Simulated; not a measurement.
# MoSi2N4/MoSi2N4 (MoSi2N4 type multilayer): a band-gap study from PBEsol to G0W0 at the band limit, part 2 of 2

The study climbs from cheap functionals to G0W0 on MoSi2N4/MoSi2N4 (MoSi2N4 type multilayer) and then asks what each convergence step is worth.

Density functionals, hybrids, G0W0, plane waves, PAW. Known limits of the many-body steps: not at the basis limit; coarse mesh for a sheet; no spin-orbit coupling.

So far. Step 3 (PBEsol bands): The gap is indirect, with the least direct gap 0.47 eV higher.

## 4. PBEsol+SOC

Spin-orbit coupling can split or shift the edges; a non-collinear run measures by how much.

This step: DFT, PBEsol with spin-orbit coupling, plane waves, PAW; PAW set soft_1.

input.yaml

```yaml
crystal:
  lattice:
    - [2.8792076796, 0.0, 0.0]
    - [-1.4396038398, 2.4934669933, 0.0]
    - [0.0, 0.0, 56.4]
  atoms:
    - { symbol: Mo, position: [0.0, 0.0, 0.4147479576] }
    - { symbol: "N", position: [0.3333333333, 0.6666666667, 0.4366006737] }
    - { symbol: "N", position: [0.3333333333, 0.6666666667, 0.3928771717] }
    - { symbol: Si, position: [0.3333333333, 0.6666666667, 0.4673375125] }
    - { symbol: Si, position: [0.3333333333, 0.6666666667, 0.362112099] }
    - { symbol: "N", position: [0.6666666667, 0.3333333333, 0.476213252] }
    - { symbol: "N", position: [0.6666666667, 0.3333333333, 0.353048852] }
    - { symbol: Mo, position: [0.0, 0.0, 0.5852520424] }
    - { symbol: "N", position: [0.6666666667, 0.3333333333, 0.6071228283] }
    - { symbol: "N", position: [0.6666666667, 0.3333333333, 0.5633993263] }
    - { symbol: Si, position: [0.6666666667, 0.3333333333, 0.637887901] }
    - { symbol: Si, position: [0.6666666667, 0.3333333333, 0.5326624875] }
    - { symbol: "N", position: [0.3333333333, 0.6666666667, 0.646951148] }
    - { symbol: "N", position: [0.3333333333, 0.6666666667, 0.523786748] }
  periodic: [true, true, false]
kpoints:
  mp_grid: { grid: [9, 9, 1] }
  band_path:
    path: [[0.0, 0.0, 0.0], [0.5, 0.0, 0.0], [0.3333333333, 0.3333333333, 0.0]]
    npoints: 1
hamiltonian:
  xc: pbesol
  pseudopotentials: { kind: paw_fr, paw: { folder: soft_1 }, xc_functional: pbe }
scf:
  occupations: { method: fixed }
  n_extra_bands: 16
magnetization:
  noncollinear: true
  spin_orbit: true
output:
  eigenvalues: true
  forces: true
  stress: true
```

The run is started by

```sh
$ dft run input.yaml --threads 2 --pin off --max-ram 92160MiB --backend cuda --events-out ev --progress --plain --runs-dir out --devices 1 --max-vram 13GiB
```

Numbers of over 12 decimals in the logs are rounded to 6 here.

The log of the run:

```text
[...]
GPUs: using 1 of 1 available (devices: 1).
[...]
non-collinear run that drives no moment, with spin-orbit: no starting moment large enough to seed its density (crystal.atoms[].spin), no starting occupations that ask for one, no magnetisation constraint and no magnetic field, so the semilocal B_xc is pinned to zero
[...]
k-point 1: bands = [... 80 lower, -5.6936, -5.6936, -5.6412, -5.6412, -2.7674, -2.7674, -2.6959, -2.6959, ... 12 higher]
  k-point 2: bands = [... 80 lower, -6.4355, -6.4355, -6.4144, -6.4144, -2.7166, -2.7166, -2.6787, -2.6787, ... 12 higher]
  k-point 11: bands = [... 80 lower, -5.8502, -5.8502, -5.7216, -5.7216, -3.6459, -3.6459, -3.6432, -3.6432, ... 12 higher]
[key lines of the parts left out:]
SCF converged after 12 iterations
Magnetization: |M| = 0.0000 μB,  M = (+0.0000, +0.0000, +0.0000) μB
Free energy (F): -15326.148115 eV
Fermi energy:    -5.320058 eV
P = ½ c Tr σ = 7.3508 N/m
```

The job ended after 14 s (1 × NVIDIA H100 80GB HBM3 (shared by 6 runs) with 2 threads of AMD EPYC 7R13 (Zen 3), shared host; peak memory 1.1 GiB).

Numbers from this step:

```
gap                             : 1.674 eV
valence top at                  : Γ
conduction bottom at            : K
least direct gap                : 2.076 eV
ionisation potential (top face) : 5.320 eV
electron affinity (top face)    : 3.646 eV
```

The gap is that of PBEsol.

## 5. HSE06

The screened hybrid is the usual rung above semilocal functionals: a quarter of exact exchange, cut off beyond a few ångström.

This step: DFT, HSE06, plane waves, PAW; PAW set soft_1.

Edit input.yaml of step 4 so:

```diff
@@ -27,13 +27,8 @@
 hamiltonian:
-  xc: pbesol
-  pseudopotentials: { kind: paw_fr, paw: { folder: soft_1 }, xc_functional: pbe }
+  xc: hse06
+  pseudopotentials: { kind: paw, paw: { folder: soft_1 } }
 scf:
   occupations: { method: fixed }
-  n_extra_bands: 16
-magnetization:
-  noncollinear: true
-  spin_orbit: true
+  n_extra_bands: 8
 output:
   eigenvalues: true
-  forces: true
-  stress: true
```

The log of the run:

```text
[...]
GPUs: using 1 of 1 available (devices: 1).
[...]
davidson cushion auto → on  (no smearing: the cushion is to keep the highest requested band from converging to the state above it; pin scf.eigensolver.cushion to override)
[...]
GPU FFT provider: cuFFT
GPU libraries: cuBLAS 13.8.2, cuFFT 12.4.0, cuSOLVER 12.3.4
Crystal: 14 atoms, lattice volume = 404.907 Å³
Basis set: ecut = 420 eV, 7917 PW (Γ)
[...]
k-point 0: bands = [... 38 lower, -8.8623, -8.2384, -5.9631, -5.8482, -2.1686, -2.1686, -2.1674, -2.1674, ... 4 higher]
  k-point 1: bands = [... 38 lower, -8.5558, -8.2079, -6.2537, -6.2016, -2.3652, -2.2901, -2.2228, -2.2224, ... 4 higher]
  k-point 2: bands = [... 38 lower, -8.7382, -8.3371, -7.0459, -7.0267, -2.3224, -2.2961, -2.2940, -2.2223, ... 4 higher]
  k-point 11: bands = [... 38 lower, -8.6523, -8.6523, -6.2334, -6.2334, -3.6009, -3.6009, -0.6737, -0.6737, ... 4 higher]
  the weakly bound empty levels are not read free of the cell's end (exact_exchange)
[key lines of the parts left out:]
Free energy (F): -15545.818120 eV
Fermi energy:    -5.848185 eV
```

It took 81 s on 1 × NVIDIA H100 80GB HBM3 (shared by 6 runs) with 2 threads; peak memory 2.5 GiB; 2.1 min of CPU time.

Numbers from this step:

```
gap                             : 2.247 eV
valence top at                  : Γ
conduction bottom at            : K
least direct gap                : 2.632 eV
ionisation potential (top face) : 5.848 eV
electron affinity (top face)    : 3.601 eV
```

The gap stands +0.57 eV against PBEsol.

## 6. G0W0, 9×9×1 mesh, 198 empty bands, screening to 36 eV, PAW set soft_1 files

Now the one-shot GW correction: screening in the RPA, then the self-energy of the levels asked for. This step takes PAW set soft_1 files.

This step: G0W0 on PBEsol, plane waves, PAW; PAW set soft_1.

Edit input.yaml of step 5 so:

```diff
@@ -23,12 +23,12 @@
   mp_grid: { grid: [9, 9, 1] }
-  band_path:
-    path: [[0.0, 0.0, 0.0], [0.5, 0.0, 0.0], [0.3333333333, 0.3333333333, 0.0]]
-    npoints: 1
 hamiltonian:
-  xc: hse06
-  pseudopotentials: { kind: paw, paw: { folder: soft_1 } }
+  xc: pbesol
+  pseudopotentials: { kind: paw, paw: { folder: soft_1 }, xc_functional: pbe }
 scf:
   occupations: { method: fixed }
-  n_extra_bands: 8
-output:
-  eigenvalues: true
+gw:
+  n_empty_bands: 198
+  ecut_chi: 36
+  qp_bands: [v4, c4]
+  qp_kpoints: band_edges
+  screening: { model: contour_deformation }
```

The log of the run:

```text
GPUs: using 1 of 1 available (devices: 1).
[...]
GPU FFT provider: cuFFT
GPU libraries: cuBLAS 13.8.2, cuFFT 12.4.0, cuSOLVER 12.3.4
Crystal: 14 atoms, lattice volume = 404.907 Å³
Basis set: ecut = 420 eV, 7917 PW (Γ)
Bands: 56, of which v1, the nominal top of the filled ones, is band 42 counted from 1 (41 counted from 0)
Symmetry: 12 space group operations
[...]
k-points: 12 of 81
[...]
0    46     -2.5554   -15.1881    -3.5408   -20.2096  0.7653    -1.0174    -1.0746  root
[...]
11    43     -3.6439   -17.2535    -2.8633   -21.5715  0.7694    -2.1455    -2.1892  root
    11    44     -3.6439   -17.2535    -2.8633   -21.5715  0.7694    -2.1455    -2.1892  root
    11    45     -1.2090   -15.9969    -4.7936   -22.2773  0.7421     0.3680     0.2778  root
    11    46     -1.2090   -15.9969    -4.7936   -22.2773  0.7421     0.3680     0.2778  root
[key lines of the parts left out:]
SCF converged after 12 iterations
Free energy (F): -15323.845399 eV
Fermi energy:    -5.320460 eV
```

Elapsed: 51 s, on 1 × NVIDIA H100 80GB HBM3 (shared by 6 runs) with 2 threads; peak memory 1.7 GiB.

Numbers from this step:

| Quantity | Value |
| --- | --- |
| bands summed | 240 |
| plane waves in the screening matrix | 241 |
| G0W0 gap on the mesh | 2.529 eV |
| k of the valence top | 0, 0, 0 |
| k of the conduction bottom | 0.3333, 0.3333, 0 |
| starting gap on the mesh | 1.677 eV |
| least direct G0W0 gap on the computed points | 2.906 eV |

The gap on the mesh goes from 1.68 eV to 2.53 eV, a correction of +0.85 eV. Between the two edge states, bare exchange in place of the xc potential would open the gap by 5.39 eV, and correlation takes back 4.54 eV.

## 7. G0W0, 9×9×1 mesh, 481 empty bands, screening to 65 eV, PAW set soft_1 files

Another rung: the empty bands reach about as high as the screening cutoff, so the two stay in balance.

Edit input.yaml of step 6 so:

```diff
@@ -28,5 +28,6 @@
   occupations: { method: fixed }
+  convergence: { dr2_threshold: 1.0e-10 }
 gw:
-  n_empty_bands: 198
-  ecut_chi: 36
+  n_empty_bands: 481
+  ecut_chi: 65.0
   qp_bands: [v4, c4]
```

The log of the run:

```text
GPUs: using 1 of 1 available (devices: 1).
[...]
GPU FFT provider: cuFFT
GPU libraries: cuBLAS 13.8.2, cuFFT 12.4.0, cuSOLVER 12.3.4
Crystal: 14 atoms, lattice volume = 404.907 Å³
Basis set: ecut = 420 eV, 7917 PW (Γ)
Bands: 56, of which v1, the nominal top of the filled ones, is band 42 counted from 1 (41 counted from 0)
Symmetry: 12 space group operations
[...]
k-points: 12 of 81
[...]
GPU buffer pool allocated for 153600 grid points (all kernels)
[...]
SCF iter   1: F=—  HF=-15342.231841 eV  |F-HF|=—  |Δ(HF+E_count)|=         —  Δρ=1.19e-1  dr2=6.72e1  ethr=3.10e-3  ⟨swp⟩=7.8  Hψ=4066  notcnv=0  defer=137
[...]
SCF iter  16: F=-15323.845399 eV  HF=-15323.845399 eV  |F-HF|=4.11e-10  |Δ(HF+E_count)|=  3.26e-10  Δρ=7.33e-8  dr2=2.32e-11  ethr=1.00e-12  ⟨swp⟩=28.0  Hψ=5152  notcnv=0
SCF 1 converged in 16 iterations: F = -15323.845399 eV  dr2 = 2.32e-11
[...]
G₀W₀ screening: q 1/12
[... further progress lines ...]
[...]
SCF converged after 16 iterations
Free energy (F): -15323.845399 eV
[...]
Internal energy: -15323.845399 eV  (E = F + TS)
E sigma→0 (E₀):  -15323.845399 eV
Fermi energy:    -5.320020 eV
[...]
--- Band table (eV; the first three rows and the last of 12) ---
  k-point 0: bands = [... 38 lower, -8.0097, -7.3559, -5.4428, -5.3200, -2.5562, -2.5562, -2.5550, -2.5550, ... 10 higher]
  k-point 1: bands = [... 38 lower, -7.6915, -7.3251, -5.6938, -5.6414, -2.7529, -2.6719, -2.6003, -2.5999, ... 10 higher]
  k-point 2: bands = [... 38 lower, -7.8481, -7.4477, -6.4363, -6.4152, -2.6821, -2.6593, -2.6573, -2.5768, ... 10 higher]
  k-point 11: bands = [... 38 lower, -7.7390, -7.7390, -5.7864, -5.7864, -3.6434, -3.6434, -1.2085, -1.2085, ... 10 higher]
  ° read free of the cell's end (the report's vacuum.weakly_bound_levels)
[...]
0    39     -8.0097   -21.2937     3.6159   -17.4069  0.7606    -8.2820    -8.2807  root
     0    40     -7.3559   -21.6279     3.5566   -17.8528  0.7662    -7.5751    -7.5744  root
     0    41     -5.4428   -20.9870     1.2484   -19.9979  0.7644    -5.1843    -5.1835  root
     0    42     -5.3200   -21.1386     1.3343   -20.0670  0.7656    -5.0581    -5.0574  root
     0    43     -2.5562   -15.1805    -3.9096   -20.2034  0.7564    -1.4166    -1.4429  root
     0    44     -2.5562   -15.1805    -3.9096   -20.2034  0.7564    -1.4166    -1.4429  root
     0    45     -2.5550   -15.1881    -3.9081   -20.2096  0.7563    -1.4153    -1.4415  root
     0    46     -2.5550   -15.1881    -3.9081   -20.2096  0.7563    -1.4153    -1.4415  root
     1    39     -7.6915   -21.7835     3.5115   -18.1620  0.7611    -7.8017    -7.8014  root
     1    40     -7.3251   -21.8009     3.5766   -18.0395  0.7659    -7.5104    -7.5099  root
     1    41     -5.6938   -21.0586     1.4525   -19.8460  0.7621    -5.4546    -5.4539  root
     1    42     -5.6414   -21.0841     1.4857   -19.8362  0.7630    -5.4043    -5.4036  root
     1    43     -2.7529   -14.5362    -3.9032   -19.5018  0.7656    -1.6688    -1.6905  root
     1    44     -2.6719   -14.7137    -3.8933   -19.6851  0.7633    -1.5705    -1.5938  root
     1    45     -2.6003   -15.2965    -3.9373   -20.3473  0.7568    -1.4608    -1.4868  root
     1    46     -2.5999   -15.3001    -3.9364   -20.3500  0.7567    -1.4604    -1.4864  root
     2    39     -7.8481   -21.4669     3.5954   -17.6674  0.7595    -8.0528    -8.0521  root
     2    40     -7.4477   -21.7054     3.5558   -17.9346  0.7645    -7.6634    -7.6627  root
     2    41     -6.4363   -20.6253     1.6501   -19.1617  0.7565    -6.2504    -6.2499  root
     2    42     -6.4152   -20.6570     1.6704   -19.1704  0.7571    -6.2318    -6.2313  root
     2    43     -2.6821   -14.6994    -3.9578   -19.7115  0.7651    -1.6055    -1.6278  root
     2    44     -2.6593   -15.6153    -4.0842   -20.8198  0.7572    -1.5128    -1.5390  root
     2    45     -2.6573   -15.6202    -4.0845   -20.8254  0.7572    -1.5102    -1.5365  root
     2    46     -2.5768   -14.9541    -3.9421   -19.9701  0.7620    -1.4785    -1.5029  root
[...]
11    39     -7.7390   -21.0209     3.3609   -17.2441  0.7620    -8.1581    -8.1550  root
    11    40     -7.7390   -21.0209     3.3609   -17.2441  0.7620    -8.1581    -8.1550  root
    11    41     -5.7864   -20.8083     1.0981   -20.0312  0.7661    -5.4665    -5.4655  root
    11    42     -5.7864   -20.8083     1.0981   -20.0312  0.7661    -5.4665    -5.4655  root
    11    43     -3.6434   -17.2534    -3.2664   -21.5714  0.7613    -2.5742    -2.5918  root
    11    44     -3.6434   -17.2534    -3.2664   -21.5714  0.7613    -2.5742    -2.5918  root
    11    45     -1.2085   -15.9968    -5.1697   -22.2772  0.7349    -0.0542    -0.0978  root
    11    46     -1.2085   -15.9968    -5.1697   -22.2772  0.7349    -0.0542    -0.0978  root
```

The job ended after 2 min (1 × NVIDIA H100 80GB HBM3 (shared by 6 runs) with 2 threads; peak memory 2.6 GiB; 3.4 min of CPU time).

This step gave:

- bands summed: 523
- plane waves in the screening matrix: 429
- q-points in the mesh: 81
- G0W0 gap on the mesh: 2.466 eV
- k of the valence top: 0, 0, 0
- k of the conduction bottom: 0.3333, 0.3333, 0
- starting gap on the mesh: 1.677 eV
- Z at the valence top: 0.7656
- Z at the conduction bottom: 0.7613
- least direct G0W0 gap on the computed points: 2.874 eV

Against the run with 9×9×1 mesh, 198 empty bands, screening to 36 eV, PAW set soft_1 files, the gap moves by −0.06 eV.

Limits: finite bands, cutoff and mesh; coarse mesh for a sheet; no spin-orbit coupling. v1 is the top filled band, c1 the lowest empty one. The levels before and after the correction (eV, zero at the valence-band top of each column):

```csv
,conduction bottom,valence top
Kohn-Sham,1.68,0.00
G0W0,2.47,0.00
```

|  | level | occupation | energy (eV) |
| --- | --- | --- | --- |
| Kohn-Sham | Γ v3 | 2 | -2.036 |
| Kohn-Sham | Γ v2 | 2 | -0.123 |
| Kohn-Sham | Γ v1 | 2 | 0.000 |
| Kohn-Sham | Γ c1-c3 | 0 | 2.764 |
| Kohn-Sham | (0.333 0.333 0) v3 | 2 | -2.419 |
| Kohn-Sham | (0.333 0.333 0) v2-v1 | 2 | -0.466 |
| Kohn-Sham | (0.333 0.333 0) c1-c2 | 0 | 1.677 |
| Kohn-Sham | (0.333 0.333 0) c3 | 0 | 4.112 |
| G0W0 | Γ v3 | 2 | -2.517 |
| G0W0 | Γ v2 | 2 | -0.126 |
| G0W0 | Γ v1 | 2 | 0.000 |
| G0W0 | Γ c1-c3 | 0 | 3.614 |
| G0W0 | (0.333 0.333 0) v3 | 2 | -3.098 |
| G0W0 | (0.333 0.333 0) v2-v1 | 2 | -0.408 |
| G0W0 | (0.333 0.333 0) c1-c2 | 0 | 2.466 |
| G0W0 | (0.333 0.333 0) c3 | 0 | 4.960 |

The parts of the quasiparticle energy at the two band edges (eV; QP = start + Σx + Σc − Vxc):

```csv
run,edge,start,Σx,Σc,Vxc,Z,QP
240 bands,valence top,-5.32,-21.14,1.67,-20.07,0.77,-4.72
240 bands,conduction bottom,-3.64,-17.25,-2.86,-21.57,0.77,-2.19
523 bands,valence top,-5.32,-21.14,1.33,-20.07,0.77,-5.06
523 bands,conduction bottom,-3.64,-17.25,-3.27,-21.57,0.76,-2.59
```

## 8. The ladder

Times are wall times on 1 × NVIDIA H100 80GB HBM3 (shared by 6 runs) with 2 threads of AMD EPYC 7R13 (Zen 3), shared host, good to a factor of about two. G0W0 rows are gaps on the mesh, lowered by the amount that the mesh misses the start's edges, a rough step that assumes the same correction there.

```
                        level  gap (eV)  least direct gap (eV)   time
                       PBEsol      1.68                   2.14   11 s
                   PBEsol+SOC      1.67                   2.08   14 s
                        HSE06      2.25                   2.63   81 s
G0W0@PBEsol (198 empty bands)      2.53                      -   51 s
G0W0@PBEsol (481 empty bands)      2.47                      -  2 min
```

## 9. Adding up the best estimate

| term | eV | running total (eV) |
| --- | --- | --- |
| G0W0 on the mesh, top rung | 2.466 | 2.466 |
| to the limit, by a line in one over the bands through the two top rungs | −0.053 | 2.412 |
| spin-orbit change, from PBEsol | −0.002 | 2.410 |

## 10. What came out

| Item | Value |
| --- | --- |
| PBEsol gap | 1.68 eV, indirect |
| HSE06 | 2.25 eV |
| G0W0, top rung on the mesh | 2.47 eV |
| best estimate, G0W0@PBEsol with spin-orbit change | 2.41 eV |
| GW settings of the top rung | 9×9×1 mesh, 481 empty bands, screening to 65 eV, PAW set soft_1 files |
| known limits | one-shot GW, static lattice; one k mesh, untested; coarse mesh for a sheet |

In words: The best estimate for G0W0@PBEsol is 2.41 eV, indirect by PBEsol+SOC, against 1.67 eV at the start (both with spin-orbit coupling). The limit rests on the two highest rungs, unchecked by another pair. Among the functionals HSE06 comes nearest: −0.16 eV from the estimate. All runs took 5.2 min, 54 % of it in G0W0. The mesh in the plane is coarse for a sheet; gap and any exciton binding can still move on denser ones.

[Paths, hosts, dates, memory and timing lines, banners, echoed tables and standing remarks are left out of the program output.]

[Logs are printed without paths, hosts, clocks, repeated set-up lines and the standing remarks that a program may print on its own settings, such as how far it seeks lower states.]

[Runs of the session that timed out or met a known fault of the program may be left out.]

[Cells called generated may have been cut or substituted from an entry of the Crystallography Open Database or the Materials Project.]

[Hosts, paths, dates, database ids (printed as entryN), source tags and the programs' standing remarks are cut or masked in the printed files.]
